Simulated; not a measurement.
**A low-energy model for TiO2 (Rutile): bands, U and J**

Wanted: the parameters of a Hubbard-Kanamori model for TiO2 (Rutile).

Main program and level: unnamed code; non-magnetic LDA, then constrained RPA, plane waves, PAW.

## 1. Starting point

The structure is tetragonal, space group P4_2/mnm (No. 136). The conventional cell has a = 4.592 Å, b = 4.592 Å, c = 2.957 Å, α = 90.00°, β = 90.00°, γ = 90.00°. Nearest to Ti lie 6 O at 1.95 to 1.98 Å. Nearest to O lie 3 Ti at 1.95 to 1.98 Å. Farther neighbours and most contacts between anions are not listed.

The cell and positions come from the Crystallography Open Database and are kept as given unless a step says otherwise. The program's search for lower electronic states was switched off, so nothing shows that the state found is the lowest. The default PAW set here is soft_2. Its files were made with PBE.

## 2. LDA bands and orbital weights

This step: DFT, LDA, plane waves, PAW.

File input.yaml:

```yaml
crystal:
  lattice:
    - [2.2961, 2.2961, 3.24717576]
    - [-2.2961, -2.2961, 3.24717576]
    - [2.09119759, -2.09119759, 0.0]
  atoms:
    - { symbol: Ti, position: [0.0, 0.0, 0.0] }
    - { symbol: Ti, position: [0.5, 0.5, 0.5] }
    - { symbol: O, position: [0.30496, 0.30496, 0.0] }
    - { symbol: O, position: [0.19504, 0.80496, 0.5] }
    - { symbol: O, position: [0.69504, 0.69504, 0.0] }
    - { symbol: O, position: [0.80496, 0.19504, 0.5] }
kpoints:
  mp_grid: { grid: [8, 8, 12] }
  band_path:
    path:
      - [[0.0, 0.0, 0.0], [0.0, 0.5, 0.0], [0.5, 0.5, 0.0], [0.0, 0.0, 0.0], [0.0, 0.0, 0.5], [0.0, 0.5, 0.5], [0.5, 0.5, 0.5], [0.0, 0.0, 0.5]]
      - [[0.0, 0.5, 0.0], [0.0, 0.5, 0.5]]
      - [[0.5, 0.5, 0.0], [0.5, 0.5, 0.5]]
    npoints: 10
hamiltonian:
  xc: lda
scf:
  occupations: { method: gaussian, width: 0.08 }
  n_extra_bands: 24
  max_iter: 150
  lower_state_search: "off"
output:
  eigenvalues: true
  fatbands: true
  write_density: true
  write_potential: true
  elf: true
  volumetric_format: npy
```

Command:

```
$ dft run input.yaml --threads 8 --pin off --max-ram 14745MiB --backend cpu --events-out ev --progress --plain --runs-dir out
```

Numbers of over 12 decimals in the logs are rounded to 6 here.

The log of the run:

```text
scf.n_extra_bands = 24 over 24 filled bands (N_el = 48.0): the run solves 48 bands
Engine: dft, aarch64-unknown-linux-gnu
Pseudopotentials: kind: paw
Pseudopotential: Ti, paw, valence charge 12, recommended cutoff 420 eV (normal), Ti.paw
Pseudopotential: O, paw, valence charge 6, recommended cutoff 420 eV (normal), O.paw
Functional definition: SPW92
  exchange = slater_x
  correlation = pw_c
Crystal: 6 atoms, lattice volume = 62.367 Å³
Basis set: ecut = 420 eV, 1217 PW (Γ)
Bands: 48, of which v1, the nominal top of the filled ones, is band 24 counted from 1 (23 counted from 0)
Symmetry: 16 space group operations
Space group: P42/mnm (ITA 136), of the structure as read, at distance tolerance 4.0e-5 Å
k-points: 105 of 768
Non-local potential: Ti, projectors of the file, l = 0: 3, l = 1: 2, l = 2: 3, l = 3: 1
Non-local potential: O, projectors of the file, l = 0: 2, l = 1: 2, l = 2: 1
PAW form: soft (Blöchl's): semilocal exchange-correlation on the pseudo side does not see the compensation charge
PAW frozen core: Ti, regenerated for the run's functional, and the local potential with it (the file was generated under x = pbe(κ = 0.804, μ = 0.219515), c = pbe(β = 0.066725))
PAW frozen core: O, regenerated for the run's functional, and the local potential with it (the file was generated under x = pbe(κ = 0.804, μ = 0.219515), c = pbe(β = 0.066725))
PAW one-centre angular grid: Ti, 590 points (default); XC on 64 Gauss nodes
PAW one-centre angular grid: O, 110 points (default); XC on 64 Gauss nodes
Initial density: superposition of atomic densities (neutral atoms: chi_scale 0, normalization atom), corrected by the library's trained network
Initial wavefunctions: pseudopotential atomic-orbital guess
Functional: x = slater, c = lda
SCF iter   1: F=—  HF=-7130.408860 eV  |F-HF|=—  |Δ(HF+E_count)|=         —  Δρ=2.34e-2  dr2=3.24e-1  ethr=1.77e-3  ⟨swp⟩=5.2  Hψ=21339  notcnv=0  defer=601
preconditioner: auto → Resta (q_TF=auto, 2.612 Å⁻¹)  ε∞=3.2  [insulator: Δε(μ)=1.559 eV  Ē_g=17.910 eV  σ=0.080 eV  W_gap=1.00  n_scr=18 (ndim 8)  ℏωp=26.6 eV  f_vac=0.017  D(μ)=0.00/eV (n_scr^D=0)  ε∞_Penn≈3.2]
SCF iter   2: F=—  HF=-7130.374449 eV  |F-HF|=—  |Δ(HF+E_count)|=   3.44e-2  Δρ=1.71e-2  dr2=1.58e-1  ethr=6.75e-4  ⟨swp⟩=2.7  Hψ=7851  notcnv=0  defer=1864
SCF iter   3: F=—  HF=-7130.345176 eV  |F-HF|=—  |Δ(HF+E_count)|=   2.93e-2  Δρ=3.74e-3  dr2=6.00e-3  ethr=3.29e-4  ⟨swp⟩=2.0  Hψ=5053  notcnv=0  defer=1864
SCF iter   4: F=—  HF=-7130.343693 eV  |F-HF|=—  |Δ(HF+E_count)|=   1.48e-3  Δρ=8.33e-4  dr2=3.47e-4  ethr=1.25e-5  ⟨swp⟩=2.0  Hψ=6240  notcnv=0  defer=1864
SCF iter   5: F=—  HF=-7130.343647 eV  |F-HF|=—  |Δ(HF+E_count)|=   4.56e-5  Δρ=3.71e-4  dr2=8.86e-5  ethr=7.23e-7  ⟨swp⟩=3.0  Hψ=6547  notcnv=0  defer=1864
SCF iter   6: F=—  HF=-7130.343628 eV  |F-HF|=—  |Δ(HF+E_count)|=   1.92e-5  Δρ=5.64e-5  dr2=1.80e-6  ethr=1.85e-7  ⟨swp⟩=2.3  Hψ=4421  notcnv=0  defer=1864
SCF iter   7: F=-7130.343628 eV  HF=-7130.343628 eV  |F-HF|=4.43e-10  |Δ(HF+E_count)|=   1.56e-7  Δρ=4.33e-6  dr2=1.42e-8  ethr=2.08e-10  ⟨swp⟩=8.0  Hψ=25631  notcnv=0
SCF 1 converged in 7 iterations: F = -7130.343628 eV  dr2 = 1.42e-8
  greatest PAW one-centre occupation: 0.999 electrons in one spin orbital (limit 2), on the Ti atom at site 1 (counted from 0), in its partial waves of l = 0
NSCF: frozen V_eff on 93 k-points
SCF converged after 7 iterations
Free energy (F): -7130.343628 eV
Harris-Foulkes:  -7130.343628 eV  (|F-HF|=4.43e-10)
Internal energy: -7130.343628 eV  (E = F + TS)
E sigma→0 (E₀):  -7130.343628 eV
Fermi energy:    9.681983 eV
--- Per-component energies (eV) ---
  E_band       = -400.650430
  E_kinetic    = 1240.096798
  E_local      = -3088.128597  (includes V_loc(G=0)·N_el)
  E_nonlocal   = 211.620757
  E_hartree    = 1167.549251
  E_xc         = -484.972032
  E_vxc        = -618.359012  (∫ρ·V_xc dr)
  E_paw        = -2580.464764  (= ΣΔE_a)
  E_vpaw       = -480.993373  (= ΣTr[D̂ρ^β])
  E_aug_tail   = 0.010199  (compensation charges beyond the density's cutoff)
  E_ewald      = -3597.094827
  E_core_change = 1.039587  (= ΣΔE_core)
  E_smearing   = -0.000000  (= −TS)
  E_closure    = -0.000000  (closes the sum)
  Σ components = -7130.343628   (vs F -7130.343628, Δ=0.00e0)
--- Band table (eV; the first three rows and the last of 105) ---
  k-point 0: bands = [... 20 lower, 8.0783, 8.3295, 8.3295, 8.7758, 10.5882, 10.8770, 11.1347, 11.2255, ... 20 higher]
  k-point 1: bands = [... 20 lower, 7.7640, 8.1817, 8.1817, 8.7448, 10.7811, 10.9535, 11.0824, 11.3232, ... 20 higher]
  k-point 2: bands = [... 20 lower, 7.0629, 7.7945, 7.7945, 8.6135, 10.9784, 11.1136, 11.1726, 11.5714, ... 20 higher]
  k-point 104: bands = [... 20 lower, 7.4748, 7.4748, 8.1009, 8.1009, 11.3184, 11.3184, 11.9452, 11.9452, ... 20 higher]
```

The job ended after 3 s (8 threads of Arm Neoverse V2, shared host; peak memory 0.56 GiB).

Reading the cycles: dr2 is the Hartree energy of the density residual (eV), the measure of convergence; HF is the Harris–Foulkes estimate of the energy, which meets the free energy F at convergence.

This step gave:

* filled bands: 24
* gap: 1.812 eV
* valence top at: Γ
* conduction bottom at: Γ
* least direct gap: 1.812 eV

The gap is direct, at Γ.

The electronic bands at the labelled points (eV, zero at the Fermi level):

```csv
point,band 21,band 22,band 23,band 24,band 25,band 26,band 27,band 28
Γ,-1.60,-1.35,-1.35,-0.91,0.91,1.20,1.45,1.54
halfway,-2.36,-1.97,-1.73,-1.14,1.21,1.52,1.77,1.85
X,-2.56,-2.56,-1.66,-1.66,1.58,1.58,2.08,2.08
halfway,-2.39,-2.39,-2.01,-2.01,1.32,1.32,1.82,1.82
M,-2.21,-2.21,-1.97,-1.97,0.95,0.95,1.57,1.57
halfway,-2.67,-2.05,-2.04,-1.31,0.98,1.55,1.62,2.08
Γ,-1.60,-1.35,-1.35,-0.91,0.91,1.20,1.45,1.54
halfway,-2.70,-2.41,-2.41,-1.38,1.27,1.60,1.89,2.20
Z,-3.34,-3.34,-2.35,-2.35,2.03,2.03,2.22,2.22
halfway,-2.72,-2.72,-2.55,-2.55,1.50,1.50,2.23,2.23
R,-2.99,-2.99,-1.95,-1.95,0.93,0.93,2.24,2.24
halfway,-2.46,-2.46,-1.79,-1.79,1.20,1.20,2.25,2.25
A,-2.21,-2.21,-1.58,-1.58,1.64,1.64,2.26,2.26
halfway,-2.79,-2.49,-2.31,-2.12,1.14,1.83,2.23,2.24
Z,-3.34,-3.34,-2.35,-2.35,2.03,2.03,2.22,2.22
jump to X,-2.56,-2.56,-1.66,-1.66,1.58,1.58,2.08,2.08
halfway,-2.90,-2.90,-1.77,-1.77,1.60,1.60,2.25,2.25
R,-2.99,-2.99,-1.95,-1.95,0.93,0.93,2.24,2.24
jump to M,-2.21,-2.21,-1.97,-1.97,0.95,0.95,1.57,1.57
halfway,-2.73,-2.73,-2.27,-2.27,1.74,1.74,1.93,1.93
A,-2.21,-2.21,-1.58,-1.58,1.64,1.64,2.26,2.26
```

Of the projections kept (Ti 3d, O 2p), the largest for each band there; the rest of the weight can lie on other orbitals:

```csv
point,band 21,band 22,band 23,band 24,band 25,band 26,band 27,band 28
Γ,O 2p 0.99,O 2p 0.99,O 2p 0.99,O 2p 0.95,Ti 3d 0.98,Ti 3d 0.80,Ti 3d 0.95,Ti 3d 1.00
X,O 2p 0.87,O 2p 0.87,O 2p 0.95,O 2p 0.95,Ti 3d 0.80,Ti 3d 0.80,Ti 3d 0.89,Ti 3d 0.89
M,O 2p 0.98,O 2p 0.98,O 2p 0.98,O 2p 0.98,Ti 3d 0.91,Ti 3d 0.91,Ti 3d 1.00,Ti 3d 1.00
Γ,O 2p 0.99,O 2p 0.99,O 2p 0.99,O 2p 0.95,Ti 3d 0.98,Ti 3d 0.80,Ti 3d 0.95,Ti 3d 1.00
Z,O 2p 0.80,O 2p 0.80,O 2p 0.93,O 2p 0.93,Ti 3d 0.80,Ti 3d 0.80,Ti 3d 0.94,Ti 3d 0.94
R,O 2p 0.76,O 2p 0.76,O 2p 0.99,O 2p 0.99,Ti 3d 0.98,Ti 3d 0.98,Ti 3d 0.95,Ti 3d 0.95
```

ELF in the ab plane at fractional z = 0.000, with atoms of Ti and O within 0.2 Å of it. It is the smooth field of the valence electrons, not physical close to the nuclei.

Ten even steps from '_' (0.02) to '@' (0.80), each cell a mean:
```
--**==__________--==::::****
**++..________--##@@%%==--**
::..________::##@@@@@@@@==::
____________--%%@@****@@%%::
____________--%%@@****@@@@==
______........++@@@@@@@@##--
____--**##++::::++%%%%##--__
__--##@@@@@@**::..----::____
..**@@@@##%%@@++..__________
..++@@%%==##@@##..__________
__--%%@@%%@@@@**..__________
++==--%%@@@@##--________..==
++##==--++**--________..++**
__++++__....__________::**--
```
Columns run along a (4.6 Å), rows up along b (4.6 Å). Atoms in or near the plane, at fractional coordinates: Ti at (0.00, 0.00), O at (0.30, 0.30), O at (0.70, 0.70).

Valence density in the ab plane at fractional z = 0.000, with atoms of Ti and O within 0.2 Å of it. It is the smooth field of the valence electrons, not physical close to the nuclei.

Ten even steps from '0' (0.0 e/Å³) to '9' (9.6 e/Å³), each cell a mean:
```
85100000000027
32000000000012
00000000123100
00000000266300
00000000266200
00000000122100
00000000000000
00011100000000
00035410000000
00157510000000
00135310000000
11011000000001
74100000000025
97100000000038
```
Columns run along a (4.6 Å), rows up along b (4.6 Å). Atoms in or near the plane, at fractional coordinates: Ti at (0.00, 0.00), O at (0.30, 0.30), O at (0.70, 0.70).

[end of part 1 of 2]

[Paths, hosts, dates, memory and timing lines, banners, echoed tables and standing remarks are left out of the program output.]

[Logs are printed without paths, hosts, clocks, repeated set-up lines and the standing remarks that a program may print on its own settings, such as how far it seeks lower states.]

[Runs of the session that timed out or met a known fault of the program may be left out.]

[Hosts, paths, dates, database ids (printed as entryN), source tags and the programs' standing remarks are cut or masked in the printed files.]
